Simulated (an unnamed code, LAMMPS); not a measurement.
# Glassy 63SiO2-14B2O3-11Na2O-11CaO (mol %) (111 atoms) under strain, part 2 of 4

How stiff is glassy 63SiO2-14B2O3-11Na2O-11CaO (mol %) (111 atoms), and how do its levels respond to strain?

unnamed code; Kohn-Sham DFT, PBE, PAW (set soft_2), plane waves.

The cell: 22 Si, 10 B, 8 Na, 4 Ca and 67 O. The quench rate of 30 K/ps is many orders above laboratory rates. The starting topology of bonds comes from the classical model. Sampling is at Γ alone.

So far. Step 2 (Single point at the start): The r.m.s. force at the start is 1.0 eV/Å.

### Step 3. Cell and atoms relaxed

The cell is relaxed with the atoms, since the starting lattice needn't suit this functional.

input.yaml

```yaml
crystal:
  lattice:
    - [11.31115, 0.0, 0.0]
    - [0.0, 11.31115, 0.0]
    - [0.0, 0.0, 11.31115]
  atoms:
    [... the 111 atom lines of step 2 ...]
kpoints:
  mp_grid: { grid: [1, 1, 1] }
hamiltonian:
  xc: pbe
scf:
  occupations: { method: gaussian, width: 0.025 }
output:
  forces: true
relax:
  f_tol: 0.05
  max_steps: 150
  cell: {}
```

Command:

```console
$ dft run input.yaml --threads 4 --pin off --max-ram 8192MiB --backend cpu --events-out ev --progress --plain --runs-dir out
```

Numbers of over 12 decimals in the logs are rounded to 6 here.

Output:

```text
[...]
Crystal: 111 atoms, lattice volume = 1447.172 Å³
Basis set: ecut = 420 eV, 28353 PW (Γ), exchange–correlation on 160×160×160 points (8 copies of the dense FFT grid, shifted against one another)
Bands: 427, of which v1, the nominal top of the filled ones, is band 316 counted from 1 (315 counted from 0)
Symmetry: 1 space group operations
[...]
k-points: 1
[...]
SCF iter   1: F=—  HF=-72833.449940 eV  |F-HF|=—  |Δ(HF+E_count)|=         —  Δρ=2.33e-3  dr2=1.04e-1  ethr=1.77e-3  ⟨swp⟩=7.0  Hψ=2068  notcnv=0  defer=86
[...]
SCF iter   9: F=—  HF=-72833.448769 eV  |F-HF|=—  |Δ(HF+E_count)|=   1.75e-8  Δρ=3.03e-6  dr2=1.63e-7  ethr=2.90e-10  ⟨swp⟩=2.0  Hψ=553  notcnv=0  defer=104
SCF iter  10: F=-72833.448769 eV  HF=-72833.448769 eV  |F-HF|=1.98e-8  |Δ(HF+E_count)|=   1.32e-7  Δρ=2.08e-6  dr2=5.58e-8  ethr=1.58e-11  ⟨swp⟩=4.0  Hψ=1269  notcnv=0
SCF 1 converged in 10 iterations: F = -72833.448769 eV  dr2 = 5.58e-8
[...]
relax step   1: F+E_penalty+E_count = -72833.44876894 eV  Δ(F+E_penalty+E_count) = +0.000e0 eV  max|allowed force component| = 3.675e0 eV/Å  Δτ_max = 0.0000 Å  P = +0.087 GPa  Ω = 1447.172 Å³  (10 SCF iters, dr2 threshold 1.00e-7 eV, accepted)
[... from here on, the SCF cycles and remarks between the steps are left out ...]
relax step   2: F+E_penalty+E_count = -72838.17474995 eV  Δ(F+E_penalty+E_count) = -4.726e0 eV  max|allowed force component| = 2.139e0 eV/Å  Δτ_max = 0.1949 Å  P = +0.283 GPa  Ω = 1441.790 Å³  energy of the carried Pulay correction = +1.805e-2 eV  (8 SCF iters, dr2 threshold 1.11e-5 eV, accepted)
relax step   3: F+E_penalty+E_count = -72840.82210089 eV  Δ(F+E_penalty+E_count) = -2.647e0 eV  max|allowed force component| = 8.322e-1 eV/Å  Δτ_max = 0.1949 Å  P = +0.281 GPa  Ω = 1444.941 Å³  energy of the carried Pulay correction = +7.476e-3 eV  (8 SCF iters, dr2 threshold 1.11e-5 eV, accepted)
relax step   4: F+E_penalty+E_count = -72841.63227674 eV  Δ(F+E_penalty+E_count) = -8.102e-1 eV  max|allowed force component| = 9.381e-1 eV/Å  Δτ_max = 0.1944 Å  P = -0.166 GPa  Ω = 1456.801 Å³  energy of the carried Pulay correction = -3.213e-2 eV  (7 SCF iters, dr2 threshold 1.11e-5 eV, accepted)
relax step   5: F+E_penalty+E_count = -72842.06232065 eV  Δ(F+E_penalty+E_count) = -4.300e-1 eV  max|allowed force component| = 9.049e-1 eV/Å  Δτ_max = 0.1945 Å  P = -0.313 GPa  Ω = 1463.920 Å³  energy of the carried Pulay correction = -5.574e-2 eV  (7 SCF iters, dr2 threshold 1.11e-5 eV, accepted)
relax step   6: F+E_penalty+E_count = -72842.49211799 eV  Δ(F+E_penalty+E_count) = -4.298e-1 eV  max|allowed force component| = 5.959e-1 eV/Å  Δτ_max = 0.2000 Å  P = -0.130 GPa  Ω = 1464.695 Å³  energy of the carried Pulay correction = -5.830e-2 eV  (7 SCF iters, dr2 threshold 1.11e-5 eV, accepted)
relax step   7: F+E_penalty+E_count = -72842.79649301 eV  Δ(F+E_penalty+E_count) = -3.044e-1 eV  max|allowed force component| = 3.475e-1 eV/Å  Δτ_max = 0.1949 Å  P = -0.063 GPa  Ω = 1466.227 Å³  energy of the carried Pulay correction = -6.337e-2 eV  (7 SCF iters, dr2 threshold 1.11e-5 eV, accepted)
relax step   8: F+E_penalty+E_count = -72842.98612165 eV  Δ(F+E_penalty+E_count) = -1.896e-1 eV  max|allowed force component| = 2.948e-1 eV/Å  Δτ_max = 0.1944 Å  P = -0.067 GPa  Ω = 1468.192 Å³  energy of the carried Pulay correction = -6.985e-2 eV  (7 SCF iters, dr2 threshold 7.55e-6 eV, accepted)
relax step   9: F+E_penalty+E_count = -72843.11930989 eV  Δ(F+E_penalty+E_count) = -1.332e-1 eV  max|allowed force component| = 2.774e-1 eV/Å  Δτ_max = 0.2000 Å  P = +0.011 GPa  Ω = 1467.285 Å³  energy of the carried Pulay correction = -6.686e-2 eV  (7 SCF iters, dr2 threshold 5.43e-6 eV, accepted)
relax step  10: F+E_penalty+E_count = -72843.24405591 eV  Δ(F+E_penalty+E_count) = -1.247e-1 eV  max|allowed force component| = 3.539e-1 eV/Å  Δτ_max = 0.2000 Å  P = +0.032 GPa  Ω = 1467.830 Å³  energy of the carried Pulay correction = -6.866e-2 eV  (8 SCF iters, dr2 threshold 4.81e-6 eV, accepted)
relax step  11: F+E_penalty+E_count = -72843.30239339 eV  Δ(F+E_penalty+E_count) = -5.834e-2 eV  max|allowed force component| = 5.281e-1 eV/Å  Δτ_max = 0.1913 Å  P = -0.279 GPa  Ω = 1472.287 Å³  energy of the carried Pulay correction = -8.334e-2 eV  (7 SCF iters, dr2 threshold 7.83e-6 eV, accepted)
relax step  12: F+E_penalty+E_count = -72843.36375356 eV  Δ(F+E_penalty+E_count) = -6.136e-2 eV  max|allowed force component| = 4.598e-1 eV/Å  Δτ_max = 0.0983 Å  P = -0.059 GPa  Ω = 1470.941 Å³  energy of the carried Pulay correction = -7.892e-2 eV  (7 SCF iters, dr2 threshold 1.11e-5 eV, accepted)
relax step  13: F+E_penalty+E_count = -72843.42778953 eV  Δ(F+E_penalty+E_count) = -6.404e-2 eV  max|allowed force component| = 2.398e-1 eV/Å  Δτ_max = 0.2000 Å  P = +0.027 GPa  Ω = 1469.345 Å³  energy of the carried Pulay correction = -7.366e-2 eV  (7 SCF iters, dr2 threshold 1.11e-5 eV, accepted)
[...]
relax step  18: F+E_penalty+E_count = -72843.50782483 eV  Δ(F+E_penalty+E_count) = -7.006e-4 eV  max|allowed force component| = 6.838e-2 eV/Å  Δτ_max = 0.0256 Å  P = -0.000 GPa  Ω = 1466.840 Å³  energy of the carried Pulay correction = -6.539e-2 eV  (6 SCF iters, dr2 threshold 2.30e-6 eV, accepted)
relax step  19: F+E_penalty+E_count = -72843.50279825 eV  Δ(F+E_penalty+E_count) = +5.027e-3 eV  max|allowed force component| = 7.949e-2 eV/Å  Δτ_max = 0.1339 Å  P = +0.006 GPa  Ω = 1468.120 Å³  energy of the carried Pulay correction = -6.962e-2 eV  (8 SCF iters, dr2 threshold 2.92e-7 eV, rejected (line search))
relax step  20: F+E_penalty+E_count = -72843.50841737 eV  Δ(F+E_penalty+E_count) = -5.925e-4 eV  max|allowed force component| = 9.479e-2 eV/Å  Δτ_max = 0.0648 Å  P = -0.010 GPa  Ω = 1467.618 Å³  energy of the carried Pulay correction = -6.796e-2 eV  (10 SCF iters, accepted)
relax step  21: F+E_penalty+E_count = -72843.50917470 eV  Δ(F+E_penalty+E_count) = -7.573e-4 eV  max|allowed force component| = 2.406e-2 eV/Å  Δτ_max = 0.0593 Å  P = -0.002 GPa  Ω = 1467.696 Å³  energy of the carried Pulay correction = -6.822e-2 eV  (7 SCF iters, dr2 threshold 5.62e-7 eV, accepted)
relax step  22: F+E_penalty+E_count = -72843.70404161 eV  Δ(F+E_penalty+E_count) = -1.949e-1 eV  max|allowed force component| = 2.318e-2 eV/Å  Δτ_max = 0.0000 Å  P = +0.203 GPa  Ω = 1467.696 Å³  stress off target by 6.55e-1 GPa  SCF on the basis re-selected at this cell (its energy is not comparable with the rows above)  (9 SCF iters)
relax step  23: F+E_penalty+E_count = -72843.65154274 eV  Δ(F+E_penalty+E_count) = +5.250e-2 eV  max|allowed force component| = 3.619e-1 eV/Å  Δτ_max = 0.1446 Å  P = -0.134 GPa  Ω = 1475.864 Å³  energy of the carried Pulay correction = -2.902e-2 eV  (8 SCF iters, dr2 threshold 1.07e-6 eV, rejected (line search))
relax step  24: F+E_penalty+E_count = -72843.71114847 eV  Δ(F+E_penalty+E_count) = -7.107e-3 eV  max|allowed force component| = 7.947e-2 eV/Å  Δτ_max = 0.0696 Å  P = -0.017 GPa  Ω = 1473.109 Å³  energy of the carried Pulay correction = -1.901e-2 eV  (12 SCF iters, accepted)
relax step  25: F+E_penalty+E_count = -72843.71192425 eV  Δ(F+E_penalty+E_count) = -7.758e-4 eV  max|allowed force component| = 5.308e-2 eV/Å  Δτ_max = 0.0258 Å  P = -0.016 GPa  Ω = 1473.231 Å³  energy of the carried Pulay correction = -1.949e-2 eV  (7 SCF iters, dr2 threshold 3.95e-7 eV, accepted)
relax step  26: F+E_penalty+E_count = -72843.70666184 eV  Δ(F+E_penalty+E_count) = +5.262e-3 eV  max|allowed force component| = 1.401e-1 eV/Å  Δτ_max = 0.0968 Å  P = +0.023 GPa  Ω = 1471.193 Å³  energy of the carried Pulay correction = -1.286e-2 eV  (9 SCF iters, dr2 threshold 1.76e-7 eV, rejected (line search))
relax step  27: F+E_penalty+E_count = -72843.71506482 eV  Δ(F+E_penalty+E_count) = -3.141e-3 eV  max|allowed force component| = 2.274e-2 eV/Å  Δτ_max = 0.0210 Å  P = -0.005 GPa  Ω = 1472.906 Å³  energy of the carried Pulay correction = -1.846e-2 eV  (11 SCF iters, accepted)
relax step  28: F+E_penalty+E_count = -72843.73774028 eV  Δ(F+E_penalty+E_count) = -2.268e-2 eV  max|allowed force component| = 2.346e-2 eV/Å  Δτ_max = 0.0000 Å  P = +0.022 GPa  Ω = 1472.906 Å³  stress off target by 8.31e-2 GPa  SCF on the basis re-selected at this cell (its energy is not comparable with the rows above)  (7 SCF iters)
relax step  29: F+E_penalty+E_count = -72843.72998068 eV  Δ(F+E_penalty+E_count) = +7.760e-3 eV  max|allowed force component| = 1.017e-1 eV/Å  Δτ_max = 0.0563 Å  P = +0.013 GPa  Ω = 1473.904 Å³  energy of the carried Pulay correction = -3.526e-3 eV  (10 SCF iters, dr2 threshold 1.73e-8 eV, rejected (line search))
relax step  30: F+E_penalty+E_count = -72843.73661619 eV  Δ(F+E_penalty+E_count) = +1.124e-3 eV  max|allowed force component| = 2.945e-2 eV/Å  Δτ_max = 0.0249 Å  P = +0.003 GPa  Ω = 1473.641 Å³  energy of the carried Pulay correction = -2.586e-3 eV  (10 SCF iters, accepted)
relax step  31: F+E_penalty+E_count = -72843.73429835 eV  Δ(F+E_penalty+E_count) = +2.318e-3 eV  max|allowed force component| = 2.943e-2 eV/Å  Δτ_max = 0.0000 Å  P = +0.004 GPa  Ω = 1473.641 Å³  stress off target by 1.53e-2 GPa  SCF on the basis re-selected at this cell (its energy is not comparable with the rows above)  (5 SCF iters)
basis re-selected at this cell: Δ(F+E_penalty+E_count) = +2.318e-3 eV, ΔP = +0.000 GPa vs the last step (what re-selecting the basis moved, of the pressure what is left beyond the Pulay correction that the steps carried, after the strain that the cell walked since its last selection, [...]
SCF converged after 5 iterations
Free energy (F): -72843.734298 eV
[...]
Internal energy: -72843.734298 eV  (E = F + TS)
E sigma→0 (E₀):  -72843.734298 eV
Fermi energy:    5.211249 eV
[...]
Σ components = -72843.734298   (vs F -72843.734298, Δ=0.00e0)
--- Forces (eV/Å), atoms counted from 1 ---
  atom   1  Si     0.00240051     0.00324936     0.00351500
  atom   2  Si     0.00051181    -0.00029109    -0.00375921
  atom   3  Si     0.00212705    -0.00487769     0.00075968
  atom   4  Si    -0.00028661    -0.00362916    -0.00040000
[...]
atom 111  O     -0.00348092     0.00204568     0.00302642
  max |Σ_I F_I| component: 4.17e-5 eV/Å
--- Stress (GPa, compression-positive) ---
        0.001854      -0.006720      -0.008743
       -0.006724       0.001908      -0.000006
       -0.008741      -0.000002       0.007724
  P = ⅓ Tr σ = 0.0038 GPa (0.038 kbar)
--- Relaxed structure (28 steps of the walk, 23 accepted, 3 SCFs on fresh bases) ---
  F+E_penalty+E_count = -72843.73429835 eV   max|allowed force component| = 2.943e-2 eV/Å   (the final SCF, on the basis selected at the relaxed cell)
  cell:  # Å, volume = 1473.6413 Å³
    - [11.148631, -0.090380, -0.301329]
    - [-0.090380, 11.263449, 0.282810]
    - [-0.301329, 0.282810, 11.751314]
  atoms:
    - { symbol: Si, position: [0.336990, 0.744787, 0.168668] }
    - { symbol: Si, position: [0.945429, 0.802610, 0.214897] }
    - { symbol: Si, position: [1.027946, 0.802062, 0.969903] }
    - { symbol: Si, position: [0.071617, 0.957597, 0.661114] }
[...]
- { symbol: O, position: [0.033303, 0.828335, 0.329290] }
```

Run time: 5.7 min. Hardware: 4 threads of Intel Xeon Platinum 8488C (Sapphire Rapids), shared host; peak memory 2.2 GiB.

The relaxation converged after 28 steps, with a largest force component of 0.029 eV/Å.

### Step 4. Single point at the relaxed geometry

One more single point at the end of the walk gives the fuller output and checks the residual forces.

input.yaml

```yaml
crystal:
  lattice:
    - [11.14863, -0.09038, -0.30133]
    - [-0.09038, 11.26345, 0.28281]
    - [-0.30133, 0.28281, 11.75131]
  atoms:
    - { symbol: Si, position: [0.33699, 0.74479, 0.16867] }
    - { symbol: Si, position: [0.94543, 0.80261, 0.2149] }
    - { symbol: Si, position: [0.02795, 0.80206, 0.9699] }
    - { symbol: Si, position: [0.07162, 0.9576, 0.66111] }
    - { symbol: Si, position: [0.40421, 0.58, 0.79212] }
    - { symbol: Si, position: [0.51809, 0.84197, 0.3586] }
    [... 99 atom lines left out ...]
    - { symbol: O, position: [0.36165, 0.34807, 0.46842] }
    - { symbol: O, position: [0.04315, 0.94882, 0.95396] }
    - { symbol: O, position: [0.71399, 0.2738, 0.5205] }
    - { symbol: O, position: [0.35694, 0.88805, 0.88892] }
    - { symbol: O, position: [0.35094, 0.05287, 0.7607] }
    - { symbol: O, position: [0.0333, 0.82834, 0.32929] }
kpoints:
  mp_grid: { grid: [1, 1, 1] }
hamiltonian:
  xc: pbe
scf:
  occupations: { method: gaussian, width: 0.025 }
output:
  forces: true
  stress: true
  populations: true
  dos:
    method: { smearing: { sigma: 0.08 } }
    de: 0.1
    projected: { site_lists: { B: [B], Ca: [Ca], Na: [Na], O: [O], Si: [Si] } }
  eigenvalues: true
  write_density: true
  write_potential: true
  volumetric_format: npy
```

Output:

```text
[...]
Crystal: 111 atoms, lattice volume = 1473.641 Å³
Basis set: ecut = 420 eV, 28805 PW (Γ), exchange–correlation on 150×160×160 points (8 copies of the dense FFT grid, shifted against one another)
Bands: 427, of which v1, the nominal top of the filled ones, is band 316 counted from 1 (315 counted from 0)
Symmetry: 1 space group operations
[...]
k-points: 1
[...]
SCF iter   1: F=—  HF=-72843.735343 eV  |F-HF|=—  |Δ(HF+E_count)|=         —  Δρ=2.16e-3  dr2=9.77e-2  ethr=1.77e-3  ⟨swp⟩=7.0  Hψ=2066  notcnv=0  defer=75
[...]
SCF iter  10: F=-72843.734297 eV  HF=-72843.734297 eV  |F-HF|=8.21e-9  |Δ(HF+E_count)|=   3.43e-8  Δρ=1.31e-6  dr2=2.47e-8  ethr=1.58e-11  ⟨swp⟩=19.0  Hψ=3665  notcnv=0
SCF 1 converged in 10 iterations: F = -72843.734297 eV  dr2 = 2.47e-8
[...]
WARN: The input density's exchange-correlation potential varies sharply where the density is thin. Do not read a vacuum level from v_tot or v_xc, or from such a field of the output density. On a cell that repeats whose density bears no net charge and no dipole along the vacuum's axis use v_es (v_loc + v_h of the components); [...]
SCF converged after 10 iterations
Free energy (F): -72843.734297 eV
[...]
Internal energy: -72843.734297 eV  (E = F + TS)
E sigma→0 (E₀):  -72843.734297 eV
Fermi energy:    5.211303 eV
[...]
--- Forces (eV/Å), atoms counted from 1 ---
  atom   1  Si     0.00385688     0.00036777     0.00301447
  atom   2  Si     0.00057367    -0.00120169    -0.00556477
  atom   3  Si     0.00215621    -0.00292715     0.00276941
  atom   4  Si    -0.00281353    -0.00583042     0.00139411
  atom   5  Si    -0.00619227     0.00093093     0.00563718
  atom   6  Si     0.00578417    -0.00519849    -0.00857389
  atom   7  Si     0.00602335     0.00604151     0.00222154
  atom   8  Si    -0.00240704    -0.01339409     0.00348232
  atom   9  Si    -0.00112233     0.00242115     0.00024388
  atom  10  Si    -0.00188202    -0.00581711     0.00347767
  atom  11  Si    -0.00644872     0.00513644    -0.00134037
  atom  12  Si     0.00694753     0.00118466     0.00375398
  atom  13  Si     0.00722826    -0.01031171     0.00409515
  atom  14  Si    -0.00305824     0.00483390     0.01335031
[...]
atom 110  O      0.00208846     0.00195454    -0.00423327
  atom 111  O     -0.00206824     0.00216455     0.00428978
  max |Σ_I F_I| component: 7.89e-5 eV/Å
--- Stress (GPa, compression-positive) ---
        0.001757      -0.006879      -0.009080
       -0.006883       0.002488      -0.000503
       -0.009078      -0.000499       0.007035
  P = ⅓ Tr σ = 0.0038 GPa (0.038 kbar)
--- Band table (eV) ---
[...]
--- Löwdin populations: 111 sites ---
  site symbol       q [e]
     0     Si      2.2725
     1     Si      2.2707
     2     Si      2.3366
[...]
110      O      6.8106
  spilling = 0.011285 (of n_electrons = 632.000000)
```

Wall time 16 s (4 threads); peak memory 2.2 GiB.

The program notes that the exchange-correlation potential is rough where the density is thin.

Read from the output:

```
free energy                                      : -72843.7343 eV
free energy per atom                             : -656.2499 eV/atom
SCF cycles                                       : 10
pressure                                         : 0.00376 GPa
r.m.s. force component                           : 0.00491 eV/Å
longest force                                    : 0.03763 eV/Å
Fermi energy                                     : 5.211 eV
gap (highest filled to lowest empty level) : 4.076 eV
spilling of the projection                       : 0.01128
```

Löwdin charges by element (they lack the spilled electrons, 0.064 e an atom on average):

```csv
element,coordination,atoms,mean charge (e),spread,least,most
B,all,10,0.585,0.0398,0.531,0.649
Ca,all,4,1.79,0.0039,1.78,1.79
Na,all,8,0.827,0.0154,0.795,0.848
O,all,67,-0.75,0.124,-1.02,-0.540
Si,all,22,1.72,0.0506,1.62,1.78
```

Density of states as counts of states in windows of 1 eV (from the Fermi level), total and the larger projections:

```csv
from (eV),to (eV),total,O p,Si p,B p
-10,-9,23.6,16.8,2.4,1.1
-9,-8,33.2,24.7,4.8,2.1
-8,-7,26.8,19.8,2.8,2.9
-7,-6,37.9,29.8,2.6,2.1
-6,-5,59.8,51.3,3.1,1.3
-5,-4,73.8,67.7,1.9,0.6
-4,-3,70.7,67.1,1.0,0.3
-3,-2,46.1,43.9,0.7,0.2
-2,-1,0.6,0.5,0.0,0.0
-1,1,0.0,0.0,0.0,0.0
1,2,0.5,0.0,0.0,0.0
2,3,1.5,0.0,0.0,0.0
3,4,13.7,1.2,1.0,1.4
4,5,32.9,3.2,4.2,5.1
```

The curve was stored every 0.100 eV, coarse against its broadening of 0.08 eV, so these counts are rough.

Between -26 and -10 eV lie 236 more states.

The levels nearest the highest filled one (over half full), pooled over k-points and spins:

```csv
level less the highest filled one (eV),occupation
-0.268,2
-0.231,2
-0.163,2
-0.120,2
-0.0775,2
0,2
4.08,0
5.20,0
5.48,0
5.52,0
5.69,0
5.83,0
```

Electrostatic potential energy in the ab plane at fractional z = 0.251, with atoms of Si and B and Na and O within 0.2 Å of it. With pseudopotentials it is smooth inside the atoms' cores, unlike the true potential.

Values in eV, 13 rows by 16 columns, each cell a mean:
```
  8   9  10  10   9   8   9   8   7   8   9  10   9   6   3   6
  2   8   9   9   9   8   8   3   5   8  10  10   9   6  -3  -8
 -7   7   9   9   5   2 -10 -36  -4   8  10  10   9   0 -22 -39
  3   9  10   7  -1  -2  -1  -7   7  10  10  10  -1 -36 -16  -6
  9   9   9 -13 -32   2   8   9   9   9   4   0 -16 -15   5   8
  7   8   5  -5  -5   7   9   6  -7 -10 -14 -13 -24 -18  -3   6
-20   3   1 -12  -3   7   9   1 -35 -39  -4   6   5 -24 -28 -24
-12   6   6  -7 -31  -2   9   6  -7 -24  -4   6   5   5   2 -19
 -7   8   9   1 -18   1   8   9   5 -28 -12   7   4   6  -3 -36
  2   7   8   7   6   6   7   9   9   8   9   8   7   8   5  -9
  5   7   9   9   8   7   8   8   5   1   5   8   9   8   5   4
  5   9  10   9   9   8   9   7  -6 -38 -13   7   8   1  -9  -9
  8  10  10  10   8   8   9   8   3  -9   1   8   7   0  -8   0
```
Columns run along a (11.2 Å; values clipped at the 3rd and 97th percentile), rows up along b (11.3 Å). Atoms in or near the plane, at fractional coordinates: Si at (0.56, 0.49), B at (0.99, 0.46), Na at (0.59, 0.10), O at (0.84, 0.72), O at (0.96, 0.32), O at (0.46, 0.79), O at (0.87, 0.50), O at (0.27, 0.39), O at (0.60, 0.36).

Valence density in the ab plane at fractional z = 0.251, with atoms of Si and B and Na and O within 0.2 Å of it. It is the smooth field of the valence electrons, not physical close to the nuclei.

Ten steps, logarithmic in the rise over the least value, from '0' (0 e/Å³) to '9' (15 e/Å³), each cell a mean:
```
0000000000000000000110000123210
0000000000000000001111000134321
2110000000000111111111000123322
3321000000012454211000000112222
3310000000124776410000001223212
2110000011124776310000013565422
0000001232223443100000024786421
0000013665311111000011124665310
0000025776310000001244333432100
0000014564210011112466543332100
1111112332100122222455433455421
3332211221000122212333223577643
3332212333100012112221012467543
3221113566310001234431001233333
4210014787520001357752100011345
6310013566310001367752100012577
5310001232100000135531000002577
3200000011110000011110000001344
1100000001221000000000001000111
1100000002332100011100112111112
3100000001221000167620122222234
3200000000110000389941111222355
2100000000000000257620000112344
1000000000000000011100000112221
```
Columns run along a (11.2 Å), rows up along b (11.3 Å). Atoms in or near the plane, at fractional coordinates: Si at (0.56, 0.49), B at (0.99, 0.46), Na at (0.59, 0.10), O at (0.84, 0.72), O at (0.96, 0.32), O at (0.46, 0.79), O at (0.87, 0.50), O at (0.27, 0.39), O at (0.60, 0.36).

Between filled and empty levels lie 4.08 eV (at Γ alone); a semilocal functional tends to put such gaps too low. In a disordered cell it changes from sample to sample, and tail or defect levels can set it. Mean Löwdin charges: B +0.58, Ca +1.79, Na +0.83, O -0.75, Si +1.72 e (they miss 1.1 % of the electrons, so they add up to more than the cell's charge).

[end of part 2 of 4]

[Logs are printed without paths, hosts, clocks, repeated set-up lines and the standing remarks that a program may print on its own settings, such as how far it seeks lower states.]

[Hosts, paths, dates, database ids (printed as entryN), source tags and the programs' standing remarks are cut or masked in the printed files.]
